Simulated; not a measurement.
# Magnetic starts on ScPdO2 in the infinite layer structure

Aim: find out whether ScPdO2 in the infinite layer structure keeps magnetic moments.

Main program and level: unnamed code; PBEsol with U = 2.2 eV on Pd d, ortho-atomic projectors; plane waves, U on orthogonalised atomic orbitals unless named otherwise, collinear spin, no spin–orbit coupling.

### Step 1. The starting structure

The structure is tetragonal, space group P4/mmm (No. 123). Conventional cell: a = 4.051 Å, b = 4.051 Å, c = 2.909 Å, α = 90.00°, β = 90.00°, γ = 90.00°. Nearest to Sc lie 8 O at 2.49 Å. Nearest to Pd lie 4 O at 2.03 Å. O has 2 Pd at 2.03 Å and 4 Sc at 2.49 Å nearest. infinite layer prototype, lattice guessed from radii. Farther neighbours and most contacts between anions are not listed.

This cell was built for the study (infinite layer prototype, lattice guessed from radii), not taken from an experiment; the compound need not form in this structure.

The cell was relaxed beforehand under PBE with U = 2.3 eV on Pd d, ortho-atomic projectors, from parallel moments.

### Step 2. Which atoms carry moments

One run in the crystal's own cell, under PBEsol with U = 2.2 eV on Pd d, ortho-atomic projectors, shows which elements keep a moment. Transition or f elements with 0.3 μB or more enter the spin model; moments induced on other atoms do not.

Input file input.yaml:

```yaml
crystal:
  lattice:
    - [4.050859116, 0.0, 0.0]
    - [0.0, 4.050859116, 0.0]
    - [0.0, 0.0, 2.909363751]
  atoms:
    - { symbol: Sc, position: [0.5, 0.5, 0.5] }
    - { symbol: Pd, position: [0.0, 0.0, 0.0], spin: 1.0 }
    - { symbol: O, position: [0.5, 0.0, 0.0] }
    - { symbol: O, position: [0.0, 0.5, 0.0] }
magnetization:
  spin_polarized: true
kpoints:
  mp_grid: { grid: [6, 6, 9] }
hamiltonian:
  xc: pbesol
  hubbard:
    sites: [{ species: Pd, l: d, u_eff: 2.2 }]
    projectors: ortho-atomic
scf:
  occupations: { method: fermi_dirac, width: 0.05 }
output:
  eigenvalues: true
```

Launch:

```sh
$ dft run input.yaml --threads 4 --pin off --max-ram 8192MiB --backend cpu --events-out ev --progress --plain --runs-dir out
```

Numbers of over 12 decimals in the logs are rounded to 6 here.

Output:

```text
Engine: dft, x86_64-unknown-linux-gnu
Pseudopotentials: kind: paw
Pseudopotential: Sc, paw, valence charge 11, recommended cutoff 420 eV (normal), Sc.paw
Pseudopotential: Pd, paw, valence charge 18, recommended cutoff 420 eV (normal), Pd.paw
Pseudopotential: O, paw, valence charge 6, recommended cutoff 420 eV (normal), O.paw
Functional definition: PBEsol
  exchange = pbesol_x
  correlation = pbesol_c
Crystal: 4 atoms, lattice volume = 47.741 Å³
Basis set: ecut = 420 eV, 929 PW (Γ)
Bands: 26, of which v1, the nominal top of the filled ones, is band 21 counted from 1 (20 counted from 0)
Symmetry: 16 space group operations
Space group: P4/mmm (ITA 123), of the structure as read, at distance tolerance 3.6e-5 Å
Magnetic group: BNS 123.339 (UNI 999), of the structure as read, at distance tolerance 3.6e-5 Å
k-points: 50 of 324
Non-local potential: Sc, projectors of the file, l = 0: 3, l = 1: 2, l = 2: 3, l = 3: 1
Non-local potential: Pd, projectors of the file, l = 0: 2, l = 1: 2, l = 2: 2, l = 3: 1
Non-local potential: O, projectors of the file, l = 0: 2, l = 1: 2, l = 2: 1
PAW form: soft (Blöchl's): semilocal exchange-correlation on the pseudo side does not see the compensation charge
PAW frozen core: Sc, regenerated for the run's functional, and the local potential with it (the file was generated under x = pbe(κ = 0.804, μ = 0.219515), c = pbe(β = 0.066725))
PAW frozen core: Pd, regenerated for the run's functional, and the local potential with it (the file was generated under x = pbe(κ = 0.804, μ = 0.219515), c = pbe(β = 0.066725))
PAW frozen core: O, regenerated for the run's functional, and the local potential with it (the file was generated under x = pbe(κ = 0.804, μ = 0.219515), c = pbe(β = 0.066725))
PAW one-centre angular grid: Sc, 590 points (default); XC on 64 Gauss nodes
PAW one-centre angular grid: Pd, 590 points (default); XC on 64 Gauss nodes
PAW one-centre angular grid: O, 110 points (default); XC on 64 Gauss nodes
Initial density: superposition of atomic densities (chi_scale 0.1, normalization cell, long waves kept (reshape's long-wave potential 0.00 eV rms))
Starting moments: Σ|m| = 1 μB on 1 of 4 sites
Initial wavefunctions: pseudopotential atomic-orbital guess
Functional: x = pbesol(κ = 0.804, μ = 0.123457), c = pbesol(β = 0.046)
SCF iter   1: F=—  HF=-10145.078089 eV  |F-HF|=—  |Δ(HF+E_count)|=         —  Δρ=1.70e-1 (↑1.70e-1 ↓1.67e-1)  dr2=1.09e2  dr2_m=6.80e-2  M=0.829 μB ∫|m|=1.137 μB  β_m=0.30  ethr=3.10e-3  ⟨swp⟩=4.3  Hψ=8884  notcnv=0
preconditioner: auto → Kerker (q_TF=auto, 2.660 Å⁻¹)  [metal: Δε(μ)=0.001 eV  Ē_g=7.153 eV  σ=0.050 eV  W_gap=0.01  n_scr=18 (ndim 8)  ℏωp=26.9 eV  f_vac=0.000  D(μ)=5.48/eV (n_scr^D=68)]
[...]
iter 19 did not close the SCF: its close was put off for a magnetic moment that had not settled (scf_convergence_deferred on its scf_iter line)
SCF iter  19: F=-10140.143117 eV  HF=-10140.143117 eV  |F-HF|=8.00e-11  |Δ(HF+E_count)|=   3.15e-9  Δρ=5.48e-7 (↑3.78e-7 ↓5.48e-7)  dr2=1.80e-10  dr2_m=6.40e-11  M=0.068 μB ∫|m|=0.075 μB  β_m=1.00  ethr=2.35e-12  ⟨swp⟩=1.0  Hψ=7497  notcnv=0
SCF iter  20: F=-10140.143117 eV  HF=-10140.143117 eV  |F-HF|=3.64e-12  |Δ(HF+E_count)|=  2.58e-10  Δρ=5.99e-8 (↑5.91e-8 ↓5.99e-8)  dr2=1.82e-12  dr2_m=1.16e-12  M=0.068 μB ∫|m|=0.075 μB  ethr=1.00e-12  ⟨swp⟩=1.0  Hψ=7010  notcnv=0
SCF 1 converged in 20 iterations: F = -10140.143117 eV  dr2 = 1.82e-12
[...]
Starting moments: Σ|m| = 1 μB on 1 of 4 sites; this step starts from the density that it was given
[...]
spin=Collinear: Kerker preconditioning applied to the charge; magnetization (m = ρ↑ − ρ↓) channel mixes plain (no charge-response kernel on spin).
[...]
an SCF along what the orbitals of the run's state read of its open shells (or to have them read: on a GPU, or by another smearing), with the run's symmetry operations kept, reached no lower state that the run goes on to. This is no proof of a minimum
SCF converged after 20 iterations
Magnetization: 0.0682 μB (20.5341 up, 20.4659 down)
Absolute magnetization: 0.0735 μB (∫|ρ↑−ρ↓|, with the PAW one-centre terms)
Spin contamination: 0.0061 ħ² per cell (⟨S²⟩ above its minimum at these occupations)
Per-site moments (μB) at R_I (Å): [(-0.00119428, 1.028645), (0.047067, 0.835489692675), (0.0074103, 0.835489692675), (0.0074103, 0.835489692675)]
Free energy (F): -10140.143117 eV
Harris-Foulkes:  -10140.143117 eV  (|F-HF|=3.64e-12)
Internal energy: -10140.130146 eV  (E = F + TS)
E sigma→0 (E₀):  -10140.136632 eV
Entropy (-TS):   -0.012970 eV (-3.243 meV/atom)
Fermi energy:    14.212105 eV
--- Per-component energies (eV) ---
  E_band       = -334.218179
  E_kinetic    = 1121.610541
  E_local      = -3467.724566  (includes V_loc(G=0)·N_el)
  E_nonlocal   = 399.515156
  E_hartree    = 1331.313827
  E_xc         = -416.602119
  E_vxc        = -526.627556  (∫ρ·V_xc dr)
  E_hubbard    = 0.799651  (on-site DFT+U / exact-exchange correction)
  E_vhub       = -8.255810  (the Hubbard potential's part of the band-sum identity)
  E_paw        = -4920.583879  (= ΣΔE_a)
  E_vpaw       = -515.368577  (= ΣTr[D̂ρ^β])
  E_aug_tail   = 0.004981  (compensation charges beyond the density's cutoff)
  E_ewald      = -4188.965864
  E_core_change = 0.502125  (= ΣΔE_core)
  E_smearing   = -0.012970  (= −TS)
  E_closure    = -0.000000  (closes the sum)
  Σ components = -10140.143117   (vs F -10140.143117, Δ=0.00e0)
--- Band table (eV; the first three rows and the last of 100) ---
  k-point 0 ↑: bands = [... 17 lower, 11.0941, 11.0941, 11.4121, 12.4301, 13.1422, 15.5882, 15.7742, 15.8240, ... 1 higher]
  k-point 1 ↑: bands = [... 17 lower, 10.9553, 10.9553, 10.9854, 12.4494, 13.5257, 15.8053, 15.9039, 16.0705, ... 1 higher]
  k-point 2 ↑: bands = [... 17 lower, 10.6581, 10.6581, 11.0891, 12.4819, 14.5715, 15.7535, 16.6214, 16.6347, ... 1 higher]
  k-point 49 ↓: bands = [... 17 lower, 12.4668, 12.8417, 13.2249, 14.5663, 15.1198, 15.1198, 15.9447, 16.5414, ... 1 higher]
Occupation matrices written to <dir>
```

Elapsed: 7.2 s, on 4 threads of Intel Xeon 6975P-C (Granite Rapids), shared host; peak memory 0.69 GiB.

Reading the cycles: dr2 is the Hartree energy of the density residual (eV), the measure of convergence; HF is the Harris–Foulkes estimate of the energy, which meets the free energy F at convergence.

No atom keeps a moment above 0.05 μB.

The run ends non-magnetic; no element reaches 0.3 μB.

### Step 3. Parallel start

The parallel start is run again with a narrower occupation width, which is kinder to small moments.

input.yaml, as its differences from that of step 2:

```diff
@@ -20,3 +20,3 @@
 scf:
-  occupations: { method: fermi_dirac, width: 0.05 }
+  occupations: { method: fermi_dirac, width: 0.04 }
 output:
```

Output:

```text
[...]
Crystal: 4 atoms, lattice volume = 47.741 Å³
Basis set: ecut = 420 eV, 929 PW (Γ)
Bands: 26, of which v1, the nominal top of the filled ones, is band 21 counted from 1 (20 counted from 0)
[... 1 set-up line left out ...]
[...]
k-points: 50 of 324
[...]
Starting moments: Σ|m| = 1 μB on 1 of 4 sites
[...]
SCF iter   1: F=—  HF=-10145.069976 eV  |F-HF|=—  |Δ(HF+E_count)|=         —  Δρ=1.70e-1 (↑1.70e-1 ↓1.67e-1)  dr2=1.09e2  dr2_m=6.86e-2  M=0.828 μB ∫|m|=1.142 μB  β_m=0.30  ethr=3.10e-3  ⟨swp⟩=4.5  Hψ=8973  notcnv=0
[...]
SCF iter  19: F=-10140.140787 eV  HF=-10140.140787 eV  |F-HF|=1.46e-11  |Δ(HF+E_count)|=  7.86e-10  Δρ=2.11e-7 (↑2.11e-7 ↓1.93e-7)  dr2=1.94e-11  dr2_m=1.34e-11  M=0.097 μB ∫|m|=0.105 μB  ethr=1.00e-12  ⟨swp⟩=1.0  Hψ=7445  notcnv=0
SCF 1 converged in 19 iterations: F = -10140.140787 eV  dr2 = 1.94e-11
[...]
SCF converged after 19 iterations
Magnetization: 0.0966 μB (20.5483 up, 20.4517 down)
Absolute magnetization: 0.1036 μB (∫|ρ↑−ρ↓|, with the PAW one-centre terms)
[...]
Per-site moments (μB) at R_I (Å): [(-0.00155067, 1.028645), (0.066451, 0.835489692675), (0.010501, 0.835489692675), (0.010501, 0.835489692675)]
Free energy (F): -10140.140787 eV
[...]
Internal energy: -10140.132493 eV  (E = F + TS)
E sigma→0 (E₀):  -10140.136640 eV
Entropy (-TS):   -0.008294 eV (-2.074 meV/atom)
Fermi energy:    14.214908 eV
[...]
--- Band table (eV; the first three rows and the last of 100) ---
  k-point 0 ↑: bands = [... 17 lower, 11.0864, 11.0864, 11.4103, 12.3895, 13.1439, 15.5853, 15.7752, 15.8247, ... 1 higher]
  k-point 1 ↑: bands = [... 17 lower, 10.9479, 10.9479, 10.9837, 12.4088, 13.5274, 15.8061, 15.9011, 16.0714, ... 1 higher]
  k-point 2 ↑: bands = [... 17 lower, 10.6518, 10.6518, 11.0836, 12.4410, 14.5732, 15.7545, 16.6189, 16.6355, ... 1 higher]
  k-point 49 ↓: bands = [... 17 lower, 12.4698, 12.8441, 13.2265, 14.5685, 15.1213, 15.1213, 15.9457, 16.5428, ... 1 higher]
Occupation matrices written to <dir>
```

Elapsed: 2.5 s, on 4 threads; peak memory 0.47 GiB.

Spin moment in the sphere by atom:

```tsv
atom	spin moment in the sphere (μB)
Sc1	-0.0016
Pd2	0.0665
O3	0.0105
O4	0.0105
```

The run ends weakly magnetic.

### Step 4. Compensated q=(0,0,1/2) +− start

Some crystals lose a parallel moment but keep an opposed one, so this pattern is tried.

input.yaml, the sections that differ from step 3:

```yaml
crystal:
  lattice:
    - [4.050859116, 0.0, 0.0]
    - [0.0, 4.050859116, 0.0]
    - [0.0, 0.0, 5.818727502]
  atoms:
    - { symbol: Sc, position: [0.5, 0.5, 0.25] }
    - { symbol: Sc, position: [0.5, 0.5, 0.75] }
    - { symbol: Pd, position: [0.0, 0.0, 0.0], spin: 1.0 }
    - { symbol: Pd, position: [0.0, 0.0, 0.5], spin: -1.0 }
    - { symbol: O, position: [0.5, 0.0, 0.0] }
    - { symbol: O, position: [0.5, 0.0, 0.5] }
    - { symbol: O, position: [0.0, 0.5, 0.0] }
    - { symbol: O, position: [0.0, 0.5, 0.5] }
kpoints:
  mp_grid: { grid: [6, 6, 5] }
output:
  eigenvalues: true
  write_density: true
  write_potential: true
  elf: true
  volumetric_format: npy
# magnetization, hamiltonian, scf: as in step 3
```

Output:

```text
[...]
Crystal: 8 atoms, lattice volume = 95.482 Å³
Basis set: ecut = 420 eV, 1875 PW (Γ)
Bands: 51, of which v1, the nominal top of the filled ones, is band 41 counted from 1 (40 counted from 0)
[... 1 set-up line left out ...]
[...]
k-points: 30 of 180
[...]
Starting moments: Σ|m| = 2 μB on 2 of 8 sites
[...]
k-point 1 ↑: bands = [... 37 lower, 10.9872, 11.0636, 12.3463, 12.3533, 12.7911, 13.4674, 15.6604, 15.8168, ... 6 higher]
  k-point 2 ↑: bands = [... 37 lower, 10.7255, 10.9709, 11.6469, 12.3599, 12.7914, 14.3332, 15.5648, 15.7146, ... 6 higher]
  k-point 29 ↓: bands = [... 37 lower, 12.6449, 12.8278, 12.8278, 15.2735, 15.5914, 15.6615, 15.6615, 15.9132, ... 6 higher]
Occupation matrices written to <dir>
[key lines of the parts left out:]
SCF converged after 16 iterations
Magnetization: 0.0000 μB (41.0000 up, 41.0000 down)
Free energy (F): -20280.278114 eV
Fermi energy:    14.248571 eV
```

Wall time 3 s (4 threads); peak memory 0.68 GiB; 9.6 s of CPU time.

Spin moment in the sphere by atom:

```tsv
atom	spin moment in the sphere (μB)
Sc1	0.000
Sc2	0.000
Pd3	0.108
Pd4	-0.108
O5	0.015
O6	-0.015
O7	0.015
O8	-0.015
```

The run ends weakly magnetic.

### Step 5. Compensated q=(1/2,1/2,1/2) +− start

Some crystals lose a parallel moment but keep an opposed one, so this pattern is tried.

This run holds the same structure in another cell (a 4.051 → 8.102 Å, b 4.051 → 5.729 Å, c 5.819 → 4.987 Å, α 90.0 → 54.9°, β 90.0 → 35.7°, γ 90.0 → 45.0°).

input.yaml, the sections that differ from step 4:

```yaml
crystal:
  lattice:
    - [8.101718232, 0.0, 0.0]
    - [4.050859116, 4.050859116, 0.0]
    - [4.050859116, 0.0, 2.909363751]
  atoms:
    - { symbol: Sc, position: [0.75, 0.5, 0.5] }
    - { symbol: Sc, position: [0.25, 0.5, 0.5] }
    - { symbol: Pd, position: [0.0, 0.0, 0.0], spin: 1.0 }
    - { symbol: Pd, position: [0.5, 0.0, 0.0], spin: -1.0 }
    - { symbol: O, position: [0.25, 0.0, 0.0] }
    - { symbol: O, position: [0.75, 0.0, 0.0] }
    - { symbol: O, position: [0.75, 0.5, 0.0] }
    - { symbol: O, position: [0.25, 0.5, 0.0] }
kpoints:
  mp_grid: { grid: [9, 9, 9] }
output:
  eigenvalues: true
# magnetization, hamiltonian, scf: as in step 4
```

Output:

```text
[...]
Crystal: 8 atoms, lattice volume = 95.482 Å³
Basis set: ecut = 420 eV, 1881 PW (Γ)
Bands: 51, of which v1, the nominal top of the filled ones, is band 41 counted from 1 (40 counted from 0)
[... 1 set-up line left out ...]
[...]
k-points: 75 of 729
[...]
Starting moments: Σ|m| = 2 μB on 2 of 8 sites
[...]
k-point 1 ↑: bands = [... 37 lower, 12.5038, 12.5038, 12.5410, 12.7826, 13.5298, 15.0400, 15.2635, 15.2635, ... 6 higher]
  k-point 2 ↑: bands = [... 37 lower, 12.5742, 12.6088, 12.6771, 12.6771, 14.5757, 15.6908, 15.7572, 15.7580, ... 6 higher]
  k-point 74 ↓: bands = [... 37 lower, 12.4182, 12.6425, 13.3523, 14.1263, 15.0161, 15.5889, 15.5964, 15.8114, ... 6 higher]
Occupation matrices written to <dir>
[key lines of the parts left out:]
SCF converged after 16 iterations
Magnetization: 0.0000 μB (41.0000 up, 41.0000 down)
Free energy (F): -20280.268655 eV
Fermi energy:    14.225504 eV
```

It took 5.3 s on 4 threads; peak memory 0.95 GiB.

No atom keeps a moment above 0.05 μB.

The run ends non-magnetic.

### Step 6. What came out

| Property | Result |
| --- | --- |
| start “parallel +” | weakly magnetic, largest moment 0.066 μB, 0.0 meV an atom |
| start “compensated q=(0,0,1/2) +−” | weakly magnetic, largest moment 0.108 μB, 0.1 meV an atom |
| start “compensated q=(1/2,1/2,1/2) +−” | non-magnetic, largest moment 0 μB, 1.4 meV an atom |

In words: ScPdO2 in the infinite layer structure kept no moment of 0.3 μB in the first parallel run. Of the further starts the lowest ends weakly magnetic, with moments up to 0.07 μB. Moments of this size hang on the mesh and the occupation width. Energies are taken at zero occupation width, and those of different cells carry their own mesh errors. The cell was built from a prototype and relaxed; a distortion that needs a larger cell, or another structure that the compound may prefer, is not captured.

[Logs and program files are shortened in this print: banners, set-up blocks, solver, clock and traceback lines can be left out without a mark of their own.]

[Logs are printed without paths, hosts, clocks, repeated set-up lines and the standing remarks that a program may print on its own settings, such as how far it seeks lower states.]

[Hosts, paths, dates, database ids (printed as entryN), source tags and the programs' standing remarks are cut or masked in the printed files.]

[Where a cell is said to come from a database of computed structures, the database is the Materials Project.]
